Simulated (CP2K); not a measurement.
## Near-edge X-ray absorption of vinylsilane by TDDFT

Aim: the absorption lines of gas-phase vinylsilane (Si L₂,₃ and C K edges), atom by atom, and how they depend on functional, basis and the core-level correction.

Main program and level: CP2K 2026.2; linear-response TDDFT with core-valence separation, all-electron GAPW.

## (1) Starting point

Bond lengths: C1–C2 1.340 Å, C2–Si3 1.833 Å, C1–H4 1.087 Å, C1–H5 1.087 Å, C2–H6 1.085 Å, Si3–H7 1.484 Å, Si3–H8 1.485 Å, Si3–H9 1.484 Å. Angles: C1–C2–Si3 126.6°, C1–C2–H6 119.7°, Si3–C2–H6 113.8°, C2–C1–H4 122.5°, C2–C1–H5 120.5°, H4–C1–H5 116.9°, C2–Si3–H7 109.7°, C2–Si3–H8 110.4°, C2–Si3–H9 109.7°, H7–Si3–H8 109.2°, H7–Si3–H9 108.8°, H8–Si3–H9 109.2°.

## (2) Geometry

The start structure is a rough guess, built from the bonding pattern.

Contents of run.inp:

```
&GLOBAL
  PROJECT mol
  RUN_TYPE GEO_OPT
  PRINT_LEVEL LOW
  PREFERRED_DIAG_LIBRARY SCALAPACK
&END GLOBAL
&MOTION
  &GEO_OPT
    OPTIMIZER BFGS
    MAX_ITER 60
    MAX_FORCE 6.0E-4
    MAX_DR 6.0E-3
    RMS_DR 3.0E-3
  &END GEO_OPT
&END MOTION
&FORCE_EVAL
  &DFT
    BASIS_SET_FILE_NAME BASIS_MOLOPT_UZH
    POTENTIAL_FILE_NAME POTENTIAL_UZH
    CHARGE 0
    &MGRID
      CUTOFF 320
      REL_CUTOFF 40
    &END MGRID
    &SCF
      EPS_SCF 1.0E-6
      MAX_SCF 60
    &END SCF
    &XC
      &XC_FUNCTIONAL PBE
      &END XC_FUNCTIONAL
    &END XC
  &END DFT
  &SUBSYS
    &CELL
      ABC 12 12 12
      PERIODIC XYZ
    &END CELL
    &TOPOLOGY
      &CENTER_COORDINATES
      &END CENTER_COORDINATES
    &END TOPOLOGY
    &COORD
      C     1.523700   -0.143700   -0.347100
      C     0.489500    0.091900    0.471100
      Si   -1.287700    0.057300    0.022800
      H     1.393300   -0.387600   -1.398400
      H     2.543700   -0.096700    0.024600
      H     0.673100    0.331400    1.513100
      H    -1.989500   -0.960700    0.842600
      H    -1.451300   -0.277100   -1.414800
      H    -1.894800    1.385100    0.286200
    &END COORD
    &KIND C
      BASIS_SET TZV2P-MOLOPT-PBE-GTH-q4
      POTENTIAL GTH-PBE-q4
    &END KIND
    &KIND Si
      BASIS_SET TZV2P-MOLOPT-PBE-GTH-q4
      POTENTIAL GTH-PBE-q4
    &END KIND
    &KIND H
      BASIS_SET TZV2P-MOLOPT-PBE-GTH-q1
      POTENTIAL GTH-PBE-q1
    &END KIND
  &END SUBSYS
&END FORCE_EVAL
```

Command:

```console
$ OMP_NUM_THREADS=2 cp2k.psmp -i run.inp -o run.out
```

Numbers of over 12 decimals in the logs are rounded to 6 here.

Log:

```text
 [... set-up and first SCF ...]
    14 DIIS/Diag.  0.27E-06    1.0     0.00000056       -18.8172622232 -9.05E-12
  *** SCF run converged in    14 steps ***
  Electronic density on regular grids:        -18.0000000002       -0.0000000002
  Core density on regular grids:               17.9999999982       -0.0000000018
  Total charge density on r-space grids:       -0.0000000020
  Total charge density g-space grids:          -0.0000000020
  Overlap energy of the core charge distribution:               1.88479e-06
[...]
Total charge density on r-space grids:       -0.0000000018
  Total charge density g-space grids:          -0.0000000018
  Overlap energy of the core charge distribution:               1.62853e-06
  Self energy of the core charge distribution:                -45.359650
  Core Hamiltonian energy:                                     13.390467
  Hartree energy:                                              19.904645
  Exchange-correlation energy:                                 -6.753776
  Total energy:                                               -18.818312
 ENERGY| Total FORCE_EVAL ( QS ) energy [hartree]            -18.818312
```

Run time: 2 min. Hardware: 2 threads of Arm Neoverse V2, shared host; peak memory 0.97 GiB; 3.3 min of CPU time.

The optimisation converged. Bond lengths (Å): C1–C2 1.342, C2–Si3 1.860, C–H 1.093 to 1.096, Si–H 1.491 to 1.493.

## (3) Si L₂,₃ edge, PBEh(45%), aug-pc-1

One atom of each bonding pattern is excited: Si3 (bonded to C and 3 H).

Contents of run.inp:

```
&GLOBAL
  PROJECT mol
  RUN_TYPE ENERGY
  PRINT_LEVEL LOW
  PREFERRED_DIAG_LIBRARY SCALAPACK
&END GLOBAL
&FORCE_EVAL
  &DFT
    BASIS_SET_FILE_NAME EMSL_BASIS_SETS
    POTENTIAL_FILE_NAME POTENTIAL
    AUTO_BASIS RI_XAS MEDIUM
    CHARGE 0
    &MGRID
      CUTOFF 300
      REL_CUTOFF 50
      NGRIDS 5
    &END MGRID
    &QS
      METHOD GAPW
    &END QS
    &POISSON
      PERIODIC NONE
      PSOLVER WAVELET
    &END POISSON
    &SCF
      SCF_GUESS ATOMIC
      EPS_SCF 1.0E-07
      MAX_SCF 60
    &END SCF
    &RELATIVISTIC
      METHOD ZORA
      ZORA_TYPE MP
      TRANSFORMATION ATOM
    &END RELATIVISTIC
    &XC
      &XC_FUNCTIONAL
        &HYB_GGA_XC_PBEH
          _BETA 0.45
        &END HYB_GGA_XC_PBEH
      &END XC_FUNCTIONAL
      &HF
        FRACTION 0.45
        &MEMORY
          MAX_MEMORY 3600
        &END MEMORY
      &END HF
    &END XC
    &XAS_TDP
      &DONOR_STATES
        DEFINE_EXCITED BY_INDEX
        ATOM_LIST 3
        STATE_TYPES 2p
        N_SEARCH 7
        LOCALIZE
      &END DONOR_STATES
      TAMM_DANCOFF T
      N_EXCITED 16
      EXCITATIONS RCS_SINGLET
      EXCITATIONS RCS_TRIPLET
      SOC
      GRID Si 150 200
      &KERNEL
        RI_REGION 3
        &XC_FUNCTIONAL
          &HYB_GGA_XC_PBEH
            _BETA 0.45
          &END HYB_GGA_XC_PBEH
        &END XC_FUNCTIONAL
        &EXACT_EXCHANGE
          FRACTION 0.45
        &END EXACT_EXCHANGE
      &END KERNEL
    &END XAS_TDP
    &LOCALIZE
    &END LOCALIZE
  &END DFT
  &SUBSYS
    &CELL
      ABC 13 13 13
      PERIODIC NONE
    &END CELL
    &TOPOLOGY
      &CENTER_COORDINATES
      &END CENTER_COORDINATES
    &END TOPOLOGY
    &COORD
      C     1.510435   -0.140336   -0.338655
      C     0.503498    0.100547    0.515818
      Si   -1.289799    0.056852    0.022756
      H     1.329888   -0.381693   -1.389347
      H     2.556806   -0.107245   -0.024784
      H     0.759307    0.336662    1.554983
      H    -2.038397   -0.960013    0.819764
      H    -1.388857   -0.282356   -1.425966
      H    -1.942881    1.377582    0.265430
    &END COORD
    &KIND C
      BASIS_SET aug-pc-1
      POTENTIAL ALL
    &END KIND
    &KIND Si
      BASIS_SET aug-pc-1
      POTENTIAL ALL
    &END KIND
    &KIND H
      BASIS_SET aug-pc-1
      POTENTIAL ALL
    &END KIND
  &END SUBSYS
&END FORCE_EVAL
```

Log:

```text
[banner, memory and clock lines left out]
 [... set-up lines ...]
 [... banner ...]
 TOTAL NUMBERS AND MAXIMUM NUMBERS
  Total number of            - Atomic kinds:                                   3
                             - Atoms:                                          9
                             - Shell sets:                                    54
                             - Shells:                                        59
                             - Primitive Cartesian functions:                 95
                             - Cartesian basis functions:                    133
                             - Spherical basis functions:                    127
  Maximum angular momentum of the orbital basis functions:                     2
 SCF PARAMETERS         Density guess:                                    ATOMIC
                        max_scf:                                              60
                        max_scf_history:                                       0
                        max_diis:                                              4
                        eps_scf:                                        1.00E-07
                        eps_scf_history:                                0.00E+00
                        eps_diis:                                       1.00E-01
                        eps_eigval:                                     1.00E-05
                        level_shift [a.u.]:                             0.000000
                        Mixing method:                           DIRECT_P_MIXING
                        No outer SCF
 Extrapolation method: initial_guess
 Number of electrons:                                                         32
 Number of occupied orbitals:                                                 16
 Number of molecular orbitals:                                                16
 Number of orbital functions:                                                127
 Number of independent orbital functions:                                    127
 SCF WAVEFUNCTION OPTIMIZATION
  Step     Update method      Time    Convergence         Total energy    Change
     1 P_Mix/Diag. 0.40E+00    5.8     0.35959478      -370.4176307007 -3.70E+02
     2 P_Mix/Diag. 0.40E+00    2.1     0.22898895      -370.1439419282  2.74E-01
     3 P_Mix/Diag. 0.40E+00    2.1     0.16255699      -370.0413547649  1.03E-01
     4 P_Mix/Diag. 0.40E+00    2.1     0.11078542      -370.0037060423  3.76E-02
     5 P_Mix/Diag. 0.40E+00    2.1     0.07396256      -369.9900194367  1.37E-02
     6 DIIS/Diag.  0.33E-02    2.0     0.05554277      -369.9851212364  4.90E-03
     7 DIIS/Diag.  0.37E-03    2.0     0.00060680      -369.9827522423  2.37E-03
     8 DIIS/Diag.  0.21E-03    2.1     0.00020808      -369.9827524615 -2.19E-07
     9 DIIS/Diag.  0.16E-03    2.1     0.00017582      -369.9827524893 -2.78E-08
    10 DIIS/Diag.  0.11E-04    2.1     0.00001527      -369.9827525129 -2.37E-08
    11 DIIS/Diag.  0.23E-05    2.0     0.00000344      -369.9827525132 -2.16E-10
    12 DIIS/Diag.  0.15E-05    2.1     0.00000099      -369.9827525132 -7.56E-12
    13 DIIS/Diag.  0.12E-05    2.1     0.00000045      -369.9827525132 -1.42E-12
    14 DIIS/Diag.  0.16E-06    2.0     0.00000019      -369.9827525132 -5.68E-13
    15 DIIS/Diag.  0.57E-07    2.0     0.00000003      -369.9827525132  1.71E-13
  *** SCF run converged in    15 steps ***
  Electronic density on regular grids:        -22.1221839538        9.8778160462
  Core density on regular grids:               32.0000000000       -0.0000000000
  Hard and soft densities (Lebedev):         -152.0252288458     -142.1474132248
  Total Rho_soft + Rho1_hard - Rho1_soft      -31.9999995749
  Total charge density (r-space):               0.0000004251
  Total Rho_soft + Rho0_soft (g-space):         0.0000000973
  Overlap energy of the core charge distribution:               6.31763e-06
  Self energy of the core charge distribution:               -192.348744
  Core Hamiltonian energy:                                   -174.656310
  Hartree energy:                                              58.748922
  Exchange-correlation energy:                                 -5.887182
  Hartree-Fock Exchange energy:                               -14.758316
  GAPW| Exc from hard and soft atomic rho1:                   -13.125949
  GAPW| local Eh = 1 center integrals:                        -27.955180
  Total energy:                                              -369.982753
  !===========================================================================!
  !                              XAS TDP                                      !
  !    Starting TDDFPT driven X-rays absorption spectroscopy calculations     !
  !===========================================================================!
  # Create and initialize the XAS_TDP environment
 LOCALIZE| The spread relative to a set of orbitals is computed
 LOCALIZE| Orbitals to be localized: Those with index between          1 and        7
 LOCALIZE| Spread defined by the Berry phase operator
 LOCALIZE| Optimal unitary transformation generated by Jacobi algorithm
  XAS_TDP| Reference calculation: Restricted Closed-Shell Kohn-Sham
  XAS_TDP| Tamm-Dancoff Approximation (TDA): On
  XAS_TDP| Transition Dipole Representation: VELOCITY
  XAS_TDP| EPS_PGF_XAS: 1.0E-05 (= EPS_PGF_ORB)
  XAS_TDP| EPS_FILTER: 1.0E-10
  XAS_TDP| Radial Grid(s) Info: Kind,  na,  nr
                                  Si, 150, 200
  XAS_TDP| RI Region's Radius:  3.00 Ang
  XAS_TDP| XC Kernel Functional(s) used for the kernel:
 [... set-up lines ...]
  XAS_TDP| Exact Exchange Kernel: Yes
  EXACT_EXCHANGE| Scale: 0.450
  EXACT_EXCHANGE| Potential : Coulomb
  EXACT_EXCHANGE| EPS_SCREENING: 1.0E-08
  XAS_TDP| Overlap matrix occupation:  1.00
  # Localizing core orbitals for better identification
    Spread Functional     sum_in -w_i ln(|z_in|^2)    sum_in w_i(1-|z_in|^2)
                          sum_in w_i(1-|z_in|^2)/n
    Initial Spread (Berry) :                 1.7064509238        1.6992658622
                                             0.2427522660
    Localization by iterative Jacobi rotation
    Localization  for spin   1 converged in   1744 iterations
    Spread Functional     sum_in -w_i ln(|z_in|^2)    sum_in w_i(1-|z_in|^2)
                          sum_in w_i(1-|z_in|^2)/n
    Total Spread (Berry) :                   1.3871736521        1.3831759432
                                             0.1975965633
  # Diagonalize localized MOs wrt the KS matrix in the subspace of each excited
    atom for better donor state identification.
  # Assign the relevant subset of the    7  lowest energy MOs to excited atoms
                    Associated    Associated        Distance to   MO spread (Ang^2)
  Spin  MO index    atom index     atom kind    MO center (Ang)   -w_i ln(|z_ij|^2)
     1         1             3            Si          4.077E-07           4.681E-03
     1         4             3            Si          7.310E-05           1.075E-01
     1         5             3            Si          6.774E-05           1.017E-01
     1         6             3            Si          2.758E-05           1.017E-01
     1         7             3            Si          4.673E-05           1.017E-01
  # Integrating the xc kernel on the atomic grids ...
      Excited atom, natoms in RI_REGION:
                 3                    7
  # Computing the RI 3-center Coulomb integrals ...
  # Computing the RI 3-center Exchange integrals for batch    1(/   1) of 1 atoms of kind: Si
  # Start of calculations for donor state of type 2p for atom   3 of kind Si
    The following localized MO(s) have been associated with the donor state(s)
    based on the overlap with the components of a minimal STO basis:
                                             Spin   MO index     overlap(sum)
                                                1          5          1.42756
                                                1          6          1.33747
                                                1          7          1.26052
    The next best overlap for spin 1 is 0.00021 for MO with index    4
    Mulliken population analysis retricted to the associated MO(s) yields:
                                                  Spin  MO index     charge
                                                     1         5      1.000
                                                     1         6      1.000
                                                     1         7      1.000
    Calculations done:
    First singlet XAS excitation energy (eV):                101.019765
    First triplet XAS excitation energy (eV):                100.886454
    First SOC XAS excitation energy (eV):                    100.716415
  !===========================================================================!
  !     End of TDDFPT driven X-rays absorption spectroscopy calculations      !
  !===========================================================================!
 ENERGY| Total FORCE_EVAL ( QS ) energy [hartree]           -369.982753
```

Run time: 42 s. Hardware: 2 threads; peak memory 1.4 GiB; 68 s of CPU time.

127 basis functions. The leading line of an atom is its first one with 35 % of the strongest within 2.5 eV of its lowest line over the strength cut. The first lines with a strength over 0.0003, states within 0.01 eV together:

| atom | energy (eV) | states | strength, one atom |
| --- | --- | --- | --- |
| Si3 (bonded to C and 3 H) | 100.72 | 3 | 0.0003 |
|  | 100.80 | 2 | 0.0020 |
|  | 100.86 | 1 | 0.0033 |
|  | 101.21 | 2 | 0.0005 |
|  | 101.28 | 1 | 0.0063 |
|  | 101.33 | 2 | 0.0005 |
|  | 101.36 | 1 | 0.0009 |

Broadened with Gaussians of full width 0.5 eV, alike atoms added (oscillator strength per eV; rows of zeros left out):

| E (eV) | sum |
| --- | --- |
| 100.50 | 0.003 |
| 100.75 | 0.011 |
| 101.00 | 0.015 |
| 101.25 | 0.024 |
| 101.50 | 0.035 |
| 101.75 | 0.050 |
| 102.00 | 0.048 |
| 102.25 | 0.045 |
| 102.50 | 0.029 |
| 102.75 | 0.013 |
| 103.00 | 0.008 |
| 103.25 | 0.005 |
| 103.50 | 0.009 |
| 103.75 | 0.020 |
| 104.00 | 0.025 |
| 104.25 | 0.026 |
| 104.50 | 0.026 |
| 104.75 | 0.023 |
| 105.00 | 0.012 |
| 105.25 | 0.007 |

## (4) GW2X correction, Si L₂,₃ edge

Changed: GW2X switched on. The orbitals of the earlier run with this functional and basis are copied in, so most of the SCF is skipped.

Changes to run.inp since step 3:

```diff
@@ -25,3 +25,3 @@
     &SCF
-      SCF_GUESS ATOMIC
+      SCF_GUESS RESTART
       EPS_SCF 1.0E-07
@@ -72,2 +72,4 @@
       &END KERNEL
+      &GW2X
+      &END GW2X
     &END XAS_TDP
```

Log:

```text
 [... SCF ...]
 Total energy:                                              -369.982753
 [...]
  # Start of calculations for donor state of type 2p for atom   3 of kind Si
    The following localized MO(s) have been associated with the donor state(s)
    based on the overlap with the components of a minimal STO basis:
                                             Spin   MO index     overlap(sum)
                                                1          5          1.42756
                                                1          6          1.33747
                                                1          7          1.26052
    The next best overlap for spin 1 is 0.00021 for MO with index    4
    Mulliken population analysis retricted to the associated MO(s) yields:
                                                  Spin  MO index     charge
                                                     1         5      1.000
                                                     1         6      1.000
                                                     1         7      1.000
    - GW2X correction for donor MO with spin  1 and MO index    5:
                             iteration                convergence (eV)
                                     1                        6.532414
                                     2                        0.317428
                                     3                        0.021015
                                     4                        0.002962
      Final GW2X shift for this donor MO (eV):   3.700047
    - GW2X correction for donor MO with spin  1 and MO index    6:
                             iteration                convergence (eV)
[...]
Final GW2X shift for this donor MO (eV):   3.701390
    - GW2X correction for donor MO with spin  1 and MO index    7:
                             iteration                convergence (eV)
[...]
4                        0.022294
                                     5                        0.001749
      Final GW2X shift for this donor MO (eV):   3.708114
    Calculations done:
    First singlet XAS excitation energy (eV):                104.727070
    First triplet XAS excitation energy (eV):                104.587918
    First SOC XAS excitation energy (eV):                    104.419194
    Ionization potentials for XPS (GW2X + SOC):              108.049296
                                                             107.459799
                                                             107.460042
  !===========================================================================!
  !     End of TDDFPT driven X-rays absorption spectroscopy calculations      !
  !===========================================================================!
 ENERGY| Total FORCE_EVAL ( QS ) energy [hartree]           -369.007563
```

Wall time 14 s (2 threads); peak memory 1.4 GiB.

The closing ENERGY line (-369.008 Ha) differs from the SCF total energy (-369.983 Ha); it is printed after the GW2X step and isn't used here.

The lowest line over the strength cut lies at 104.51 eV, against 100.72 eV (PBEh(45%), aug-pc-1).

Core ionisation energies at this level: Si3 107.46/107.46/108.05 eV; the 2p½ level lies 0.59 eV above the 2p3/2 pair.

(Continued in part 2 of 2.)

[Banner, clock and machine lines of the logs are left out without a mark of their own.]

[Logs are printed without paths, hosts, clocks, repeated set-up lines and the standing remarks that a program may print on its own settings, such as how far it seeks lower states.]

[Hosts, paths, dates, database ids (printed as entryN), source tags and the programs' standing remarks are cut or masked in the printed files.]
